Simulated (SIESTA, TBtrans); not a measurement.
# 1 layer of MgO(001) between Pd(100) leads: electron transport, first of a series, part 3 of 4

Aim: the trend of the conductance over a series that starts from 1 layer of MgO(001) between Pd(100) leads. The current runs along the third cell vector; the first and last atoms are layers of the leads.

SIESTA 5.4.2 and TBtrans 5.4.2; PBE, numerical atomic orbitals (DZP), PseudoDojo norm-conserving files converted to PSML; Green functions with half-infinite leads (the session's first sound run).

So far, transmission at the Fermi level: step 4 (T(E) at 0 V, 15 atoms, case layers 1) 0.408; step 6 (16 atoms, case layers 2) 0.0217; step 8 (19 atoms, case layers 3) 0.00745.

In doubt: a PseudoDojo file used here is known to give poor structures and forces, which bears on pressures, cells, forces and phonons.

## Step 9: Self-consistent junction, 0 V, 20 atoms, case layers 4

This step: PBE, numerical atomic orbitals (DZP), PseudoDojo norm-conserving files converted to PSML; periodic run of the junction (SIESTA 5.4.2).

System of this step: 4 layers of MgO(001) between Pd(100) leads. The cell holds 20 atoms: 12 Pd, 4 O and 4 Mg. Its edges and angles: a = 2.786 Å, b = 2.786 Å, c = 32.510 Å, α = 90.0°, β = 90.0°, γ = 90.0°. Regions: left electrode layer, 4 atoms (4 Pd); scattering region, 12 atoms (4 Pd, 4 O and 4 Mg); right electrode layer, 4 atoms (4 Pd). The structure's axis is c.

Changed here: layers 4.

The input, DEV.fdf:

```
SystemLabel DEV
NumberOfAtoms 20
NumberOfSpecies 3
%block ChemicalSpeciesLabel
  1 46 Pd
  2 8 O
  3 12 Mg
%endblock ChemicalSpeciesLabel
LatticeConstant 1.0 Ang
%block LatticeVectors
  2.786001 0.000000 0.000000
  0.000000 2.786001 0.000000
  0.000000 0.000000 32.510000
%endblock LatticeVectors
AtomicCoordinatesFormat Ang
%block AtomicCoordinatesAndAtomicSpecies
  0.000000 0.000000 0.985000 1
  1.393000 1.393000 2.955000 1
  0.000000 0.000000 4.925000 1
  1.393000 1.393000 6.895000 1
  0.000000 0.000000 8.865000 1
  1.393000 1.393000 10.835000 1
  1.393000 1.393000 12.985000 2
  0.000000 0.000000 12.985000 3
  0.000000 0.000000 15.165000 2
  1.393000 1.393000 15.165000 3
  1.393000 1.393000 17.345000 2
  0.000000 0.000000 17.345000 3
  0.000000 0.000000 19.525000 2
  1.393000 1.393000 19.525000 3
  0.000000 0.000000 21.675000 1
  1.393000 1.393000 23.645000 1
  0.000000 0.000000 25.615000 1
  1.393000 1.393000 27.585000 1
  0.000000 0.000000 29.555000 1
  1.393000 1.393000 31.525000 1
%endblock AtomicCoordinatesAndAtomicSpecies
XC.Functional GGA
XC.Authors PBE
PAO.BasisSize DZP
PAO.EnergyShift 0.01 Ry
PAO.SplitNorm 0.15
Mesh.Cutoff 300 Ry
ElectronicTemperature 300 K
Spin non-polarized
MaxSCFIterations 200
SCF.MustConverge true
SCF.DM.Tolerance 0.0001
SCF.H.Tolerance 0.001 eV
SCF.Mixer.Method Pulay
SCF.Mixer.Weight 0.05
SCF.Mixer.History 10
WriteMullikenPop 1
%block kgrid.MonkhorstPack
  10 0 0 0.0
  0 10 0 0.0
  0 0 2 0.0
%endblock kgrid.MonkhorstPack
%block TS.Elecs
  Left
  Right
%endblock TS.Elecs
%block TS.Elec.Left
  HS ELEC.TSHS
  DM-init bulk
  chemical-potential Left
  semi-inf-direction -A3
  electrode-position 1
  bulk true
  Eta 0.0001 eV
  Out-of-core true
  tbt.Out-of-core false
%endblock TS.Elec.Left
%block TS.Elec.Right
  HS ELEC.TSHS
  DM-init bulk
  chemical-potential Right
  semi-inf-direction +A3
  electrode-position end -1
  bulk true
  Eta 0.0001 eV
  Out-of-core true
  tbt.Out-of-core false
%endblock TS.Elec.Right
%block TS.ChemPots
  Left
  Right
%endblock TS.ChemPots
%block TS.ChemPot.Left
  mu V/2
  contour.eq
    begin
      C-Left
      T-Left
    end
%endblock TS.ChemPot.Left
%block TS.Contour.C-Left
  part circle
  from -110.0 eV + V/2 to -10 kT + V/2
  points 40
  method g-legendre
%endblock TS.Contour.C-Left
%block TS.Contour.T-Left
  part tail
  from prev to inf
  points 10
  method g-fermi
%endblock TS.Contour.T-Left
%block TS.ChemPot.Right
  mu -V/2
  contour.eq
    begin
      C-Right
      T-Right
    end
%endblock TS.ChemPot.Right
%block TS.Contour.C-Right
  part circle
  from -110.0 eV - V/2 to -10 kT - V/2
  points 40
  method g-legendre
%endblock TS.Contour.C-Right
%block TS.Contour.T-Right
  part tail
  from prev to inf
  points 10
  method g-fermi
%endblock TS.Contour.T-Right
TS.Elecs.Neglect.Principal true
TS.Contours.Eq.Pole 2.5 eV
%block TS.Contours.nEq
  neq
%endblock TS.Contours.nEq
%block TS.Contour.nEq.neq
  part line
  from -|V|/2 - 5 kT to |V|/2 + 5 kT
  delta 0.02 eV
  method mid-rule
%endblock TS.Contour.nEq.neq
Diag.ParallelOverK true
SaveElectrostaticPotential true
DM.UseSaveDM true
SolutionMethod diagon
TS.HS.Save true
```

Run with:

```bash
$ OMP_NUM_THREADS=1 mpirun -n 4 siesta DEV.fdf > s3.scf0.out
```

What it wrote:

```text
[...]
initatomlists: Number of atoms, orbitals, and projectors:     20   316   300
siesta: k-grid: Number of k-points = 116
Attempting to read DM from file... Failed...
InitMesh: MESH = 30 x 30 x 360 = 324000
[...]
iscf     Eharris(eV)        E_KS(eV)     FreeEng(eV)     dDmax    Ef(eV) dHmax(eV)
[...]
scf:   26   -52500.155274   -52500.155275   -52500.218127  0.000091 -5.144950  0.003864
   scf:   27   -52500.155274   -52500.155275   -52500.218127  0.000034 -5.144934  0.005689
   scf:   28   -52500.155272   -52500.155274   -52500.218128  0.000112 -5.144964  0.001736
   scf:   29   -52500.155270   -52500.155272   -52500.218128  0.000087 -5.144991  0.000934
[...]
SCF Convergence by DM+H criterion
max |DM_out - DM_in|         :     0.0000874514
max |H_out - H_in|      (eV) :     0.0009336582
SCF cycle converged after 29 iterations
siesta:         Total =  -52500.155272
siesta:         Fermi =      -5.144991
Job completed
```

Elapsed: 1.8 min, on 4 MPI ranks of Intel Xeon Platinum 8375C at 2.90GHz (Ice Lake), shared host; peak memory 1.1 GiB.

Counted from each run's Fermi level, the end layer's on-site energies lie 3.1e-4 eV from those of the bulk electrode, a small step on average. The largest force on an atom between the electrode layers is 2.0 eV/Å, so this geometry lies well off its minimum at this level.

## Step 10: T(E) at 0 V, 20 atoms, case layers 4

This step: PBE, numerical atomic orbitals (DZP), PseudoDojo norm-conserving files converted to PSML; Hamiltonian of the periodic cell between leads' self-energies (TBtrans 5.4.2).

The input, TBT.fdf:

```
TS.Voltage 0 eV
TBT.HS DEV.TSHS
%block TBT.k
  18 0 0 0.0
  0 18 0 0.0
  0 0 1 0.0
%endblock TBT.k
%block TBT.Contour.line
  from -1.02 eV to 1.02 eV
  delta 0.04 eV
  method mid-rule
%endblock TBT.Contour.line
TBT.T.Bulk true
TBT.DOS.Gf true
TBT.T.Eig 0
TBT.Elecs.Eta 0.0001 eV
%include DEV.fdf
```

Run with:

```bash
$ OMP_NUM_THREADS=1 mpirun -n 4 tbtrans TBT.fdf > s3.tbt0.out
```

What it wrote:

```text
[set-up: chosen lines alone; mixer, timer, moment and ruler lines and repeats of a warning are left out throughout]
                           *  WELCOME TO TBtrans  *
reinit: Reading from file TBT.fdf
reinit: System Label: DEV
tbt: Number of transport k-points = 164
tbt: Electronic temperature (reference)             =  300.0000 K
tbt: No applied bias
tbt:           >> Electrodes <<
tbt: >> Left
tbt:   Chemical shift                               =    0.000000 eV
tbt:   Electronic temperature                       =  300.000000 K
[...]
tbt:   Chemical shift                               =    0.000000 eV
tbt:   Electronic temperature                       =  300.000000 K
tbt:   Electrode self-energy imaginary Eta          =  0.1000E-03 eV
ts:              >> TBtrans contour <<
 Left principal cell is perfect!
 Right principal cell is perfect!
Region (12): [A]-device
  [ 5 -- 16 ]
  [ 1 -- 4 ]
  [ 17 -- 20 ]
  [ 12 -- 16 ]
Region (3): [TRI] device region
tbt: [memory] sum of electrode and sparse: 7.355 MB
tbt: Estimated file size of DEV.TBT.nc: 10.188 MB
[...]
Currents (ensure entire Fermi function window):
Left -> Right, V [V] / I [A]:  0.00000     V /  0.00000     A
Left -> Right, V [V] / P [W]:  0.00000     V /  0.00000     W
```

It took 69 s on 4 MPI ranks; peak memory 0.22 GiB.

One spin. Transmission against energy, zero at the Fermi level:

```csv
energy (eV),transmission
-1.000,3.7e-4
-0.960,5.7e-4
-0.880,3.7e-4
-0.840,3.4e-4
-0.800,3.5e-4
-0.720,3.3e-4
-0.680,3.2e-4
-0.640,3.4e-4
-0.560,4.0e-4
-0.520,5.3e-4
-0.480,7.7e-4
-0.440,4.2e-4
-0.400,3.2e-4
-0.360,3.9e-4
-0.320,0.00115
-0.280,3.9e-4
-0.240,4.0e-4
-0.200,5.3e-4
-0.160,8.5e-4
-0.120,5.1e-4
-0.080,4.8e-4
-0.040,4.5e-4
0.000,5.7e-4
0.040,7.9e-4
0.080,6.2e-4
0.120,6.4e-4
0.200,6.8e-4
0.240,7.3e-4
0.280,7.9e-4
0.360,9.0e-4
0.400,9.7e-4
0.440,0.00103
0.520,0.00117
0.560,0.00125
0.640,0.00143
0.680,0.00152
0.720,0.00162
0.800,0.00185
0.840,0.00198
0.880,0.00211
0.960,0.00242
1.000,0.00259
```

The conductance is 5.9e-4 G0, 0.0014 times that of the case layers 1. Per area that is a resistance of 1.70 Ω µm².

## Step 11: The junction at zero bias, 23 atoms, case layers 5

This step: PBE, numerical atomic orbitals (DZP), PseudoDojo norm-conserving files converted to PSML; periodic run of the junction (SIESTA 5.4.2).

System of this step: 5 layers of MgO(001) between Pd(100) leads. The cell holds 23 atoms: 13 Pd, 5 O and 5 Mg. Cell: a = 2.786 Å, b = 2.786 Å, c = 36.660 Å, α = 90.0°, β = 90.0°, γ = 90.0°. Regions: left electrode layer, 4 atoms (4 Pd); scattering region, 15 atoms (5 Pd, 5 O and 5 Mg); right electrode layer, 4 atoms (4 Pd). The structure's axis is c.

Changed here: layers 5.

DEV.fdf, as its differences from that of step 9:

```diff
@@ -1,3 +1,3 @@
 SystemLabel DEV
-NumberOfAtoms 20
+NumberOfAtoms 23
 NumberOfSpecies 3
@@ -12,3 +12,3 @@
   0.000000 2.786001 0.000000
-  0.000000 0.000000 32.510000
+  0.000000 0.000000 36.660000
 %endblock LatticeVectors
@@ -30,8 +30,11 @@
   1.393000 1.393000 19.525000 3
-  0.000000 0.000000 21.675000 1
-  1.393000 1.393000 23.645000 1
-  0.000000 0.000000 25.615000 1
-  1.393000 1.393000 27.585000 1
-  0.000000 0.000000 29.555000 1
-  1.393000 1.393000 31.525000 1
+  1.393000 1.393000 21.705000 2
+  0.000000 0.000000 21.705000 3
+  1.393000 1.393000 23.855000 1
+  0.000000 0.000000 25.825000 1
+  1.393000 1.393000 27.795000 1
+  0.000000 0.000000 29.765000 1
+  1.393000 1.393000 31.735000 1
+  0.000000 0.000000 33.705000 1
+  1.393000 1.393000 35.675000 1
 %endblock AtomicCoordinatesAndAtomicSpecies
```

Run with:

```bash
$ OMP_NUM_THREADS=1 mpirun -n 4 siesta DEV.fdf > s4.scf0.out
```

What it wrote:

```text
[...]
initatomlists: Number of atoms, orbitals, and projectors:     23   357   339
siesta: k-grid: Number of k-points = 116
Attempting to read DM from file... Failed...
InitMesh: MESH = 30 x 30 x 384 = 345600
[...]
iscf     Eharris(eV)        E_KS(eV)     FreeEng(eV)     dDmax    Ef(eV) dHmax(eV)
[...]
scf:   27   -58253.967691   -58253.967692   -58254.032996  0.000017 -5.090942  0.002600
   scf:   28   -58253.967687   -58253.967690   -58254.032996  0.000028 -5.090989  0.001630
   scf:   29   -58253.967686   -58253.967688   -58254.032996  0.000025 -5.091007  0.001206
   scf:   30   -58253.967685   -58253.967687   -58254.032996  0.000025 -5.091025  0.000840
[...]
SCF Convergence by DM+H criterion
max |DM_out - DM_in|         :     0.0000245802
max |H_out - H_in|      (eV) :     0.0008397762
SCF cycle converged after 30 iterations
siesta:         Total =  -58253.967687
siesta:         Fermi =      -5.091025
Job completed
```

Elapsed: 2.3 min, on 4 MPI ranks; peak memory 1.1 GiB.

Counted from each run's Fermi level, the end layer's on-site energies lie 0.0045 eV from those of the bulk electrode, a small step on average. The largest force on an atom between the electrode layers is 2.0 eV/Å, so this geometry lies well off its minimum at this level.

## Step 12: T(E) at 0 V, 23 atoms, case layers 5

This step: PBE, numerical atomic orbitals (DZP), PseudoDojo norm-conserving files converted to PSML; Hamiltonian of the periodic cell between leads' self-energies (TBtrans 5.4.2).

TBT.fdf is that of step 10.

Run with:

```bash
$ OMP_NUM_THREADS=1 mpirun -n 4 tbtrans TBT.fdf > s4.tbt0.out
```

What it wrote:

```text
[set-up: chosen lines alone; mixer, timer, moment and ruler lines and repeats of a warning are left out throughout]
                           *  WELCOME TO TBtrans  *
reinit: Reading from file TBT.fdf
reinit: System Label: DEV
tbt: Number of transport k-points = 164
tbt: Electronic temperature (reference)             =  300.0000 K
tbt: No applied bias
tbt:           >> Electrodes <<
tbt: >> Left
tbt:   Chemical shift                               =    0.000000 eV
tbt:   Electronic temperature                       =  300.000000 K
[...]
tbt:   Chemical shift                               =    0.000000 eV
tbt:   Electronic temperature                       =  300.000000 K
tbt:   Electrode self-energy imaginary Eta          =  0.1000E-03 eV
ts:              >> TBtrans contour <<
 Left principal cell is perfect!
 Right principal cell is perfect!
Region (15): [A]-device
  [ 5 -- 19 ]
  [ 1 -- 4 ]
  [ 20 -- 23 ]
  [ 16 -- 19 ]
Region (4): [TRI] device region
tbt: [memory] sum of electrode and sparse: 8.152 MB
tbt: Estimated file size of DEV.TBT.nc: 11.497 MB
[...]
Currents (ensure entire Fermi function window):
Left -> Right, V [V] / I [A]:  0.00000     V /  0.00000     A
Left -> Right, V [V] / P [W]:  0.00000     V /  0.00000     W
```

Run time: 72 s. Hardware: 4 MPI ranks; peak memory 0.24 GiB.

One spin. Table of transmission by energy, zero at the Fermi level:

energy (eV), transmission and a bar:
```
   -1.000    0.00005 
   -0.960    0.00005 
   -0.880    0.00005 
   -0.840    0.00005 
   -0.800    0.00005 
   -0.720    0.00005 
   -0.680    0.00005 
   -0.640    0.00225 ##############################
   -0.560    0.00006 
   -0.520    0.00005 
   -0.440    0.00005 
   -0.400    0.00005 
   -0.360    0.00006 
   -0.280    0.00006 
   -0.240    0.00006 
   -0.200    0.00007 
   -0.120    0.00007 
   -0.080    0.00008 
   -0.040    0.00016 #
    0.000    0.00009 #
    0.040    0.00012 #
    0.080    0.00011 #
    0.120    0.00012 #
    0.200    0.00013 #
    0.240    0.00015 #
    0.280    0.00016 #
    0.360    0.00018 ##
    0.400    0.00020 ##
    0.440    0.00021 ##
    0.520    0.00025 ###
    0.560    0.00027 ###
    0.640    0.00031 ####
    0.680    0.00033 ####
    0.720    0.00036 ####
    0.800    0.00042 #####
    0.840    0.00045 #####
    0.880    0.00049 ######
    0.960    0.00058 #######
    1.000    0.00063 ########
```

The conductance is 1.1e-4 G0, 2.6e-4 times that of the case layers 1. That is a thermal mean; T at the Fermi level itself gives 9.0e-5 G0, and T(E) is not smooth near it. Per area that is a resistance of 9.08 Ω µm².

## Step 13: Self-consistent junction, 0 V, 24 atoms, case layers 6

This step: PBE, numerical atomic orbitals (DZP), PseudoDojo norm-conserving files converted to PSML; periodic run of the junction (SIESTA 5.4.2).

System of this step: 6 layers of MgO(001) between Pd(100) leads. The cell holds 24 atoms: 12 Pd, 6 O and 6 Mg. Its edges and angles: a = 2.786 Å, b = 2.786 Å, c = 36.870 Å, α = 90.0°, β = 90.0°, γ = 90.0°. Regions: left electrode layer, 4 atoms (4 Pd); scattering region, 16 atoms (4 Pd, 6 O and 6 Mg); right electrode layer, 4 atoms (4 Pd). The structure's axis is c.

Changed here: layers 6.

DEV.fdf, as its differences from that of step 11:

```diff
@@ -1,3 +1,3 @@
 SystemLabel DEV
-NumberOfAtoms 23
+NumberOfAtoms 24
 NumberOfSpecies 3
@@ -12,3 +12,3 @@
   0.000000 2.786001 0.000000
-  0.000000 0.000000 36.660000
+  0.000000 0.000000 36.870000
 %endblock LatticeVectors
@@ -32,9 +32,10 @@
   0.000000 0.000000 21.705000 3
-  1.393000 1.393000 23.855000 1
-  0.000000 0.000000 25.825000 1
-  1.393000 1.393000 27.795000 1
-  0.000000 0.000000 29.765000 1
-  1.393000 1.393000 31.735000 1
-  0.000000 0.000000 33.705000 1
-  1.393000 1.393000 35.675000 1
+  0.000000 0.000000 23.885000 2
+  1.393000 1.393000 23.885000 3
+  0.000000 0.000000 26.035000 1
+  1.393000 1.393000 28.005000 1
+  0.000000 0.000000 29.975000 1
+  1.393000 1.393000 31.945000 1
+  0.000000 0.000000 33.915000 1
+  1.393000 1.393000 35.885000 1
 %endblock AtomicCoordinatesAndAtomicSpecies
```

Run with:

```bash
$ OMP_NUM_THREADS=1 mpirun -n 4 siesta DEV.fdf > s5.scf0.out
```

What it wrote:

```text
[...]
initatomlists: Number of atoms, orbitals, and projectors:     24   360   342
siesta: k-grid: Number of k-points = 116
Attempting to read DM from file... Failed...
InitMesh: MESH = 30 x 30 x 400 = 360000
[...]
iscf     Eharris(eV)        E_KS(eV)     FreeEng(eV)     dDmax    Ef(eV) dHmax(eV)
[...]
scf:   26   -56636.048259   -56636.048260   -56636.111101  0.000028 -5.025204  0.001592
   scf:   27   -56636.048257   -56636.048258   -56636.111101  0.000066 -5.025203  0.001980
   scf:   28   -56636.048257   -56636.048258   -56636.111101  0.000020 -5.025229  0.001027
   scf:   29   -56636.048256   -56636.048257   -56636.111101  0.000046 -5.025229  0.000687
[...]
SCF Convergence by DM+H criterion
max |DM_out - DM_in|         :     0.0000461983
max |H_out - H_in|      (eV) :     0.0006873187
SCF cycle converged after 29 iterations
siesta:         Total =  -56636.048257
siesta:         Fermi =      -5.025229
Job completed
```

Run time: 2.3 min. Hardware: 4 MPI ranks; peak memory 1.1 GiB.

Counted from each run's Fermi level, the end layer's on-site energies lie 2.9e-4 eV from those of the bulk electrode, a small step on average. The largest force on an atom between the electrode layers is 2.0 eV/Å, so this geometry lies well off its minimum at this level.

## Step 14: T(E) at 0 V, 24 atoms, case layers 6

This step: PBE, numerical atomic orbitals (DZP), PseudoDojo norm-conserving files converted to PSML; Hamiltonian of the periodic cell between leads' self-energies (TBtrans 5.4.2).

TBT.fdf is that of step 12.

Run with:

```bash
$ OMP_NUM_THREADS=1 mpirun -n 4 tbtrans TBT.fdf > s5.tbt0.out
```

What it wrote:

```text
[set-up: chosen lines alone; mixer, timer, moment and ruler lines and repeats of a warning are left out throughout]
                           *  WELCOME TO TBtrans  *
reinit: Reading from file TBT.fdf
reinit: System Label: DEV
tbt: Number of transport k-points = 164
tbt: Electronic temperature (reference)             =  300.0000 K
tbt: No applied bias
tbt:           >> Electrodes <<
tbt: >> Left
tbt:   Chemical shift                               =    0.000000 eV
tbt:   Electronic temperature                       =  300.000000 K
[...]
tbt:   Chemical shift                               =    0.000000 eV
tbt:   Electronic temperature                       =  300.000000 K
tbt:   Electrode self-energy imaginary Eta          =  0.1000E-03 eV
ts:              >> TBtrans contour <<
 Left principal cell is perfect!
 Right principal cell is perfect!
Region (16): [A]-device
  [ 5 -- 20 ]
  [ 1 -- 4 ]
  [ 21 -- 24 ]
  [ 16 -- 20 ]
Region (4): [TRI] device region
tbt: [memory] sum of electrode and sparse: 8.317 MB
tbt: Estimated file size of DEV.TBT.nc: 11.593 MB
[...]
Currents (ensure entire Fermi function window):
Left -> Right, V [V] / I [A]:  0.00000     V /  0.00000     A
Left -> Right, V [V] / P [W]:  0.00000     V /  0.00000     W
```

The job ended after 73 s (4 MPI ranks; peak memory 0.24 GiB).

One spin. Transmission against energy, zero at the Fermi level:

energy (eV), transmission and a bar:
```
   -1.000    0.00001 
   -0.960    0.00001 
   -0.880    0.00001 
   -0.840    0.00001 
   -0.800    0.00001 
   -0.720    0.00001 
   -0.680    0.00001 
   -0.640    0.00001 
   -0.560    0.00001 #
   -0.520    0.00001 
   -0.440    0.00001 
   -0.400    0.00001 
   -0.360    0.00001 
   -0.280    0.00001 #
   -0.240    0.00001 #
   -0.200    0.00001 #
   -0.120    0.00001 #
   -0.080    0.00001 #
   -0.040    0.00002 #
    0.000    0.00002 ##
    0.040    0.00002 ##
    0.080    0.00002 ##
    0.120    0.00002 ###
    0.200    0.00003 ####
    0.240    0.00003 ####
    0.280    0.00003 #####
    0.360    0.00004 ######
    0.400    0.00004 #######
    0.440    0.00004 #######
    0.520    0.00005 #########
    0.560    0.00005 ##########
    0.640    0.00006 ############
    0.680    0.00007 #############
    0.720    0.00007 ###############
    0.800    0.00009 ##################
    0.840    0.00010 ####################
    0.880    0.00011 ######################
    0.960    0.00013 ###########################
    1.000    0.00014 ##############################
```

The conductance is 1.7e-5 G0, 4.1e-5 times that of the case layers 1. The thermopower is negative, since T(E) rises through the Fermi level. Per area that is a resistance of 58.1 Ω µm².

(Continued in part 4 of 4.)

[Logs are printed without paths, hosts, clocks, repeated set-up lines and the standing remarks that a program may print on its own settings, such as how far it seeks lower states.]

[Hosts, paths, dates, database ids (printed as entryN), source tags and the programs' standing remarks are cut or masked in the printed files.]

[The hand estimate by Mott's formula is printed only where it lies within 25 % of the full integral.]
